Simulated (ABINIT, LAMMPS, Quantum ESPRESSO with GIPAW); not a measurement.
# Melt-quench, DFT and GIPAW on a model amorphous hydroxylated silica

Wanted: shifts and quadrupolar couplings for each kind of site, and the spectra that follow. The system is an amorphous hydroxylated silica of 45 atoms, Si13H4O28.

Most raw output is cut from this account.

## 1. A classical quench

A disordered network takes many picoseconds of dynamics to form, which is cheap only with a classical potential.

13 SiO2 and 2 Li2O are placed at random in a cube, melted at 4000 K and cooled at 20 K/ps under a pair potential with partial charges, then annealed from 600 K and put through a short minimisation. The parameters are a working set for making starting structures, not a validated force field for this composition.

Contents of glass.data:

```
glass

45 atoms
3 atom types

0 8.5499 xlo xhi
0 8.5499 ylo yhi
0 8.5499 zlo zhi

Masses

1 28.085 # Si
2 6.940 # Li
3 15.999 # O

Atoms # charge

1 1 2.4000 7.5192 6.4257 1.8664
2 1 2.4000 6.6712 4.7392 5.0942
3 1 2.4000 8.4814 7.5709 0.1938
4 1 2.4000 7.6068 5.9659 4.1252
5 1 2.4000 3.4430 3.9895 3.7954
6 1 2.4000 6.5653 8.0052 5.2638
7 1 2.4000 2.3518 2.3036 0.9962
8 1 2.4000 2.7825 7.8381 6.0126
9 1 2.4000 7.9710 1.8656 2.3620
10 1 2.4000 0.3181 1.7188 0.3110
11 1 2.4000 4.9993 3.9827 2.7352
12 1 2.4000 3.9656 7.4564 3.3107
13 1 2.4000 3.2748 2.4385 7.4366
14 2 0.6000 2.6106 5.2325 1.5259
15 2 0.6000 4.8408 6.0694 1.5393
16 2 0.6000 0.9515 4.6835 4.6634
17 2 0.6000 0.3024 5.2649 0.7364
18 3 -1.2000 0.2446 7.9945 6.3736
19 3 -1.2000 4.8306 8.3816 0.9702
20 3 -1.2000 5.7237 0.6703 3.4878
21 3 -1.2000 3.6179 5.9776 4.7519
22 3 -1.2000 1.5281 7.0917 2.6981
23 3 -1.2000 1.5378 2.8712 4.0867
24 3 -1.2000 3.7975 4.4304 7.6226
[... 18 lines left out ...]
43 3 -1.2000 0.8693 0.5967 3.5948
44 3 -1.2000 2.3536 5.7512 6.9667
45 3 -1.2000 4.9390 2.6660 6.7224
```

Contents of in.glass:

```
units metal
atom_style charge
boundary p p p
read_data glass.data
pair_style hybrid/overlay coul/dsf 0.25 8.0 pedone 5.5
pair_coeff * * coul/dsf
pair_coeff 1 1 pedone 0 1 1 20 # Si-Si
pair_coeff 1 2 pedone 0 1 1 20 # Si-Li
pair_coeff 1 3 pedone 0.340554 2.0067 2.1 1 # Si-O
pair_coeff 2 2 pedone 0 1 1 20 # Li-Li
pair_coeff 2 3 pedone 0.001114 3.429506 2.68136 1 # Li-O
pair_coeff 3 3 pedone 0.042395 1.379316 3.618701 22 # O-O
neigh_modify every 1 delay 0 check yes one 4000
minimize 1e-6 1e-6 300 3000
reset_timestep 0
timestep 0.001
velocity all create 4000 5022 mom yes rot yes
thermo_style custom step temp pe press vol density
thermo 5000
fix 1 all nvt temp 4000 4000 0.1
run 20000
unfix 1
timestep 0.002
thermo 7708
dump 1 all custom 18500 quench.dump id type xs ys zs
dump_modify 1 sort id
fix 2 all nvt temp 4000 300 0.1
run 92500
unfix 2
undump 1
thermo 2500
fix 3 all npt temp 600 300 0.1 iso 1.0 1.0 1.0
run 15000
unfix 3
fix 4 all box/relax iso 0.0
minimize 1e-10 1e-8 2000 20000
write_dump all custom final.dump id type xs ys zs modify sort id
```

Run with:

```bash
$ lmp -in in.glass -log none -nocite
```

After the quench: 4 Li replaced by H on a nearby anion, under-bonded ones first and one H each.

## 2. DFT relaxation

NMR parameters follow bond lengths and angles closely, so the start is relaxed by DFT first. Cell and atoms are free. D3 dispersion is added for the weak contacts.

This step: DFT, PBE-D3(BJ), plane-wave PAW (pslibrary 1.0.0 recipes), relaxation (Quantum ESPRESSO with GIPAW 8.0dev (patched build)).

Contents of relax.in:

```
&control
  calculation = 'vc-relax'
  prefix = 'x'
  outdir = './tmp/'
  pseudo_dir = './'
  nstep = 90
  forc_conv_thr = 0.00194477
  etot_conv_thr = 2.0d-04
/
&system
  ibrav = 0
  nat = 45
  ntyp = 3
  ecutwfc = 50
  ecutrho = 330
  nbnd = 112
  nosym = .true.
  vdw_corr = 'grimme-d3'
  dftd3_version = 4
/
&electrons
  conv_thr = 1.0d-06
  mixing_beta = 0.6
  electron_maxstep = 100
/
&ions
/
&cell
  press_conv_thr = 3
/
ATOMIC_SPECIES
  Si 28.085 Si.pbe-n-kjpaw_psl.1.0.0-gipaw.UPF
  H 1.008 H.pbe-kjpaw_psl.1.0.0-gipaw.UPF
  O 15.999 O.pbe-n-kjpaw_psl.1.0.0-gipaw.UPF
CELL_PARAMETERS angstrom
  8.50768127 0.00000000 0.00000000
  0.00000000 8.50768127 0.00000000
  0.00000000 0.00000000 8.50768127
ATOMIC_POSITIONS crystal
  Si 0.17805700 0.06755600 0.05979700
  Si 0.65621300 0.36940200 0.09691300
  Si 0.11313300 0.73567200 0.92451300
  Si 0.31644600 0.54588400 0.13009200
  Si 0.78027100 0.65134400 0.30783700
  Si 0.92713500 0.11687600 0.52021900
  Si 0.45944300 0.77385600 0.37875000
  Si 0.75952300 0.80847300 0.97740000
[... 33 atom lines left out ...]
  O 0.74763100 0.48941600 0.20964900
  O 0.88054700 0.15929200 0.69442700
  O 0.16574100 0.13147100 0.23757600
  O 0.56169200 0.18621200 0.49149400
K_POINTS gamma
```

Run with:

```bash
$ mpirun -np 8 pw.x -in relax.in > relax.out
```

Elapsed: 20 min, on 8 MPI ranks of Arm Neoverse V2, shared host; peak memory 1.6 GiB; 2.7 h of CPU time.

Step by step (22 of 52):

```tsv
step	energy less that of the first step (eV)	largest force (eV/Å)	volume (Å³)
1	0.0000	8.6557	615.79
3	-3.1570	2.6680	634.00
6	-4.3521	0.8314	618.86
8	-4.4690	0.3675	616.02
11	-4.5783	0.2811	614.61
13	-4.6214	0.2973	614.00
16	-4.6949	0.2823	612.02
18	-4.7299	0.2160	610.21
20	-4.7602	0.1642	608.87
23	-4.7890	0.1879	608.26
25	-4.8088	0.2424	608.16
28	-4.8351	0.1437	607.39
30	-4.8491	0.1497	607.08
33	-4.8656	0.1401	607.12
35	-4.8745	0.1688	607.25
37	-4.8825	0.1025	606.98
40	-4.8946	0.1039	606.58
42	-4.8998	0.0828	606.85
45	-4.9090	0.0967	607.89
47	-4.9127	0.0769	608.10
50	-4.9176	0.0768	608.15
52	-4.9140	0.0679	608.13
```

```tsv
cell as run	before	after	change
a (Å)	8.508	8.382	-1.5 %
b (Å)	8.508	8.338	-2.0 %
c (Å)	8.508	8.704	+2.3 %
α (°)	90.00	91.24	+1.4 %
β (°)	90.00	89.58	-0.5 %
γ (°)	90.00	88.96	-1.2 %
volume (Å³/atom)	13.68	13.51	-1.2 %
```

The atoms that moved most (Å, as changes of fractional coordinates times the final cell):

```tsv
atom	dx	dy	dz	length
H15	-0.453	0.299	-0.555	0.776
H17	-0.389	0.244	0.367	0.588
H16	0.351	-0.223	-0.386	0.568
O45	0.144	0.303	0.199	0.390
O27	0.072	-0.180	-0.334	0.386
Si12	-0.012	0.047	0.327	0.331
O25	0.125	-0.267	0.109	0.314
O33	-0.150	0.214	0.139	0.296
```

The last row is the closing SCF, with the plane waves laid anew for the final cell, so its energy isn't on the footing of the rows before.

## 3. The SCF step for GIPAW

The magnetic response is built on the occupied wave functions of its own program, converged tightly since errors pass straight into the currents. One k-point at (¼, ¼, ¼) stands for the zone, which converges faster than Γ at the same cost.

A patched development version of Quantum ESPRESSO. The PAW files were made with ld1.x from the pslibrary 1.0.0 recipes, with GIPAW reconstruction switched on.

Contents of scf.in:

```
&control
  calculation = 'scf'
  prefix = 'x'
  outdir = './tmp/'
  pseudo_dir = './'
/
&system
  ibrav = 0
  nat = 45
  ntyp = 3
  ecutwfc = 50
  ecutrho = 330
  nbnd = 112
  nosym = .true.
/
&electrons
  conv_thr = 1.0d-09
  mixing_beta = 0.7
  electron_maxstep = 100
/
ATOMIC_SPECIES
  Si 28.085 Si.pbe-n-kjpaw_psl.1.0.0-gipaw.UPF
  H 1.008 H.pbe-kjpaw_psl.1.0.0-gipaw.UPF
  O 15.999 O.pbe-n-kjpaw_psl.1.0.0-gipaw.UPF
CELL_PARAMETERS angstrom
  8.38189998 0.07701264 0.03216732
  0.07452611 8.33755671 -0.09201326
  0.03115612 -0.09260176 8.70382713
ATOMIC_POSITIONS crystal
  Si 0.17435541 0.07175452 0.06413385
  Si 0.65849542 0.35195759 0.11341448
  Si 0.11967725 0.74357914 0.93219093
  Si 0.32046024 0.53762460 0.13418486
  Si 0.77591583 0.65995481 0.27819612
  Si 0.94203166 0.11540792 0.53063011
  Si 0.46131432 0.77828116 0.37104289
  Si 0.76930686 0.79709487 0.95628153
[... 33 atom lines left out ...]
  O 0.77209771 0.48263989 0.19639673
  O 0.89561020 0.17817323 0.70305264
  O 0.19549655 0.13193890 0.24104060
  O 0.57841321 0.22268424 0.51463367
K_POINTS crystal
  1
  0.25 0.25 0.25 1
```

Run with:

```bash
$ mpirun -np 8 pw.x -in scf.in > scf.out
```

The job ended after 79 s (8 MPI ranks; peak memory 2.1 GiB; 11 min of CPU time).

## 4. GIPAW: job nmr

Linear response to a magnetic field of long wavelength gives the induced current, and from it the shielding tensor of every atom at once.

Contents of nmr.in:

```
&inputgipaw
  job = 'nmr'
  prefix = 'x'
  tmp_dir = './tmp/'
  restart_mode = 'from_scratch'
  verbosity = 'low'
  q_gipaw = 0.01
  spline_ps = .true.
  conv_threshold = 1.0d-12
  use_nmr_macroscopic_shape = .false.
  pawproj(1) = .true.
  pawproj(2) = .true.
  pawproj(3) = .true.
/
```

Run with:

```bash
$ mpirun -np 8 gipaw.x -in nmr.in > nmr.out
```

Run time: 9.3 min. Hardware: 8 MPI ranks; peak memory 2.8 GiB; 74 min of CPU time.

This build of gipaw.x prints that it isn't audited and that its numbers are no references by themselves.

The f-sum rule, a check on cutoff and mesh, is missed by at most 0.014 electrons on its diagonal, or 3.1e-4 an atom. Its off-diagonal terms don't vanish on a single k-point.

## 5. Sites, surroundings and shifts

To read the numbers as a spectroscopist would, each atom is sorted by its first and second neighbours.

To turn shieldings into shifts, lines fitted to measured solids are used. 29Si: δ = (302.9 − σ) / 1.311, zero at TMS, fitted to 7 measured sites in BaSiO3, Li2Si2O5, LiAlSi2O6, SiO2, SrLi2SiO4 and Zn4Si2O7(OH)2·H2O, with a scatter of 0.98 ppm (standard error over the points kept); 17O: δ = (262.7 − σ) / 1.179, zero at liquid water, fitted to 6 measured sites in Al2O3, Li2SO4·H2O, MgO and SiO2, with a scatter of 5.2 ppm (standard error over the points kept). Those crystals were relaxed in atoms and cell by pw.x. The σ that goes into the lines is σ_iso plus the shape term of a spherical sample, 7.1 ppm here. No line is used for 1H: fewer than four measured compounds were at hand. The silicon line rests on four-coordinate oxides alone.

The shieldings hold no macroscopic shape term. Neighbours count within bond cut-offs, each next neighbour once, also across a shared edge; Qn counts bridges to any network cation, and angles are those at anions between two network cations; modifiers count anions within a fixed reach (Li 2.6, Na and Ca 3.0, Sr 3.2, Ba 3.4, K 3.45 Å to O), and bonds to H stay out of an anion's mean; (×n) marks like atoms. Qn is a tetrahedron with n bridging anions; a number in brackets is a coordination number.

```tsv
atom	surroundings	further	mean bond (Å)	bridge angle (°)	σ_iso (ppm)	span (ppm)	δ_iso (ppm)
Si1	Q3	next 3 Si	1.633	139	418.7	36.9	-93.8
Si2	Q4	next 4 Si	1.629	147	436.8	17.5	-107.6
Si3	Q4	next 4 Si	1.627	143	428.8	45.9	-101.5
Si4	Q4	next 4 Si	1.630	145	435.3	18.1	-106.5
Si5	Q3	next 3 Si	1.636	135	413.5	62.9	-89.8
Si6	Q4	next 4 Si	1.636	138	425.5	29.9	-99.0
Si7	Q4	next 4 Si	1.625	137	424.9	20.3	-98.5
Si8	Q3	next 3 Si	1.635	141	420.8	49.6	-95.4
Si9	Q4	next 4 Si	1.626	150	435.8	36.6	-106.8
Si10	Q4	next 4 Si	1.626	140	428.3	31.8	-101.1
Si11	Q3	next 3 Si	1.629	142	419.1	73.4	-94.1
Si12	Q4	next 4 Si	1.624	138	427.1	19.8	-100.2
Si13	Q4	next 4 Si	1.631	148	437.2	26.7	-107.9
H14	H of Si-OH	next anion at 2.17 Å	0.977	-	19.06	23.4	-
H15	H of Si-OH	next anion at 1.81 Å	0.980	-	17.78	27.8	-
H16	H of Si-OH	next anion at 2.72 Å	0.971	-	20.22	20.5	-
H17	H of Si-OH	next anion at 2.20 Å	0.974	-	19.76	25.1	-
O18	bridging Si-O-Si	-	1.639	130	199.4	-	47.6
O19	bridging Si-O-Si	-	1.618	147	202.8	-	44.7
O20	bridging Si-O-Si	-	1.642	136	189.4	-	56.1
O21	bridging Si-O-Si	-	1.640	148	199.4	-	47.6
O22	bridging Si-O-Si	-	1.633	132	193.1	-	53.0
O23	bridging Si-O-Si	-	1.613	174	211.0	-	37.8
O24	bridging Si-O-Si	-	1.637	135	210.3	-	38.3
O25	bridging Si-O-Si	-	1.624	136	211.0	-	37.8
O26	bridging Si-O-Si	-	1.653	142	191.4	-	54.4
O27	Si-OH	-	1.628	-	258.0	-	-2.1
O28	bridging Si-O-Si	-	1.628	133	214.5	-	34.8
O29	bridging Si-O-Si	-	1.641	124	194.2	-	52.0
O30	bridging Si-O-Si	-	1.639	146	199.8	-	47.2
O31	bridging Si-O-Si	-	1.623	158	210.7	-	38.0
O32	bridging Si-O-Si	-	1.643	155	205.3	-	42.6
O33	bridging Si-O-Si	-	1.624	145	202.5	-	45.0
O34	Si-OH	-	1.621	-	243.9	-	9.8
O35	bridging Si-O-Si	-	1.613	154	210.2	-	38.5
O36	bridging Si-O-Si	-	1.640	123	190.7	-	55.0
O37	Si-OH	-	1.633	-	227.4	-	23.9
O38	bridging Si-O-Si	-	1.616	153	203.4	-	44.2
O39	bridging Si-O-Si	-	1.621	142	203.6	-	44.0
O40	bridging Si-O-Si	-	1.638	127	196.1	-	50.4
O41	Si-OH	-	1.616	-	244.3	-	9.5
O42	bridging Si-O-Si	-	1.625	144	203.2	-	44.4
O43	bridging Si-O-Si	-	1.627	155	210.7	-	38.0
O44	bridging Si-O-Si	-	1.626	139	202.6	-	44.9
O45	bridging Si-O-Si	-	1.627	131	194.7	-	51.6
```

Gathered by surroundings (P_Q = |C_Q| (1 + η²/3)^½):

```tsv
nucleus	surroundings	atoms	scale	mean (ppm)	range (ppm)	mean P_Q (MHz)
29Si	Q3	4	δ_iso	-93.3	-95.4 to -89.8	-
29Si	Q4	9	δ_iso	-103.2	-107.9 to -98.5	-
1H	H of Si-OH	4	σ_iso	19.21	17.78 to 20.22	-
17O	bridging Si-O-Si	24	δ_iso	45.3	34.8 to 56.1	-
17O	Si-OH	4	δ_iso	10.3	-2.1 to 23.9	-
```

Simulated spectrum: 29Si MAS at 12.5 kHz, 20 T (169.3 MHz), lines broadened by 4 ppm; rigid lattice, with dipolar and J couplings left out.

δ (ppm), intensity and a bar:
```
      1.6       0.00 
     -3.9       0.00 
     -9.3       0.00 
    -14.8       0.00 
    -20.3       0.00 
    -25.8       0.00 
    -31.3       0.00 
    -36.8       0.00 
    -42.2       0.00 
    -47.7       0.00 
    -53.2       0.00 
    -58.7       0.00 
    -64.2       0.00 
    -69.7       0.00 
    -75.1       0.00 
    -80.6       0.01 
    -86.1       0.05 #
    -91.6       0.37 ###########
    -94.3       0.72 ######################
    -97.1       0.65 ###################
    -99.8       1.00 ##############################
   -102.6       0.57 #################
   -107.1       0.93 ############################
   -108.0       0.83 #########################
   -113.5       0.03 #
   -119.0       0.01 
   -124.5       0.00 
   -130.0       0.00 
   -135.5       0.00 
   -140.9       0.00 
   -146.4       0.00 
   -151.9       0.00 
   -157.4       0.00 
   -162.9       0.00 
   -168.4       0.00 
   -173.8       0.00 
   -179.3       0.00 
   -184.8       0.00 
   -189.8       0.00
```

Well-separated maxima, weaker and overlapping ones left out (ppm: height): -94.3: 0.72, -99.8: 1.00, -107.1: 0.93. Spinning sidebands lie 74 ppm apart.

## 6. Outcome

```json
{"non-bridging anions (with OH) per network cation": "0.31", "29Si in Q3": "4 atoms, mean δ_iso -93.3 ppm", "29Si in Q4": "9 atoms, mean δ_iso -103.2 ppm", "1H, H of Si-OH": "4 atoms, mean σ_iso 19.21 ppm", "17O, bridging Si-O-Si": "24 atoms, mean δ_iso 45.3 ppm", "17O, Si-OH": "4 atoms, mean δ_iso 10.3 ppm"}
```

What this shows: The 45 atoms fall into 5 classes of surroundings; 29Si covers δ_iso -107.9 to -89.8 ppm over Q3 and Q4. The mean 29Si shift falls with the number of bridging anions, by 10 ppm per bridge from Q3 to Q4, the order on which Qn assignments rest. The shorter a proton's hydrogen bond, the less it is shielded (correlation +0.91 over 4 atoms). Over the 9 sites of class Q4, δ_iso falls with the mean bridging angle, by 0.78 ppm for each degree (correlation -0.96). The cell shrank by 1.2 % in volume. Not shown: 1 further run without a result: ABINIT reached its time limit. A cell this small, quenched at 20 K/ps, samples local units but gives no reliable shares of them. The protons were placed by hand on the quenched network, which was not melted with them. Shieldings of H without the shape term lie 7.1 ppm below those of a spherical sample. Hydrogen's values are less sure: it is a fixed classical nucleus here, and the bulk susceptibility matters on its narrow scale. The response used a single k-point, (¼, ¼, ¼). In tests on three oxide cells of about 25 atoms that left errors of 1 to 3.5 ppm on Si and Al, under 1 ppm on B, Li and H and 5 to 12 ppm on O (r.m.s., against a shifted 2×2×2 mesh); other nuclei were not tested. Spans missed by up to 10 ppm on Si and Al and by tens of ppm on O, so none are given for anions.

[Logs are printed without paths, hosts, clocks, repeated set-up lines and the standing remarks that a program may print on its own settings, such as how far it seeks lower states.]

[Hosts, paths, dates, database ids (printed as entryN), source tags and the programs' standing remarks are cut or masked in the printed files.]

[Where a shifted k mesh is named, it is that of the shielding runs; field gradients and relaxations by the unnamed code can have run on the unshifted mesh.]
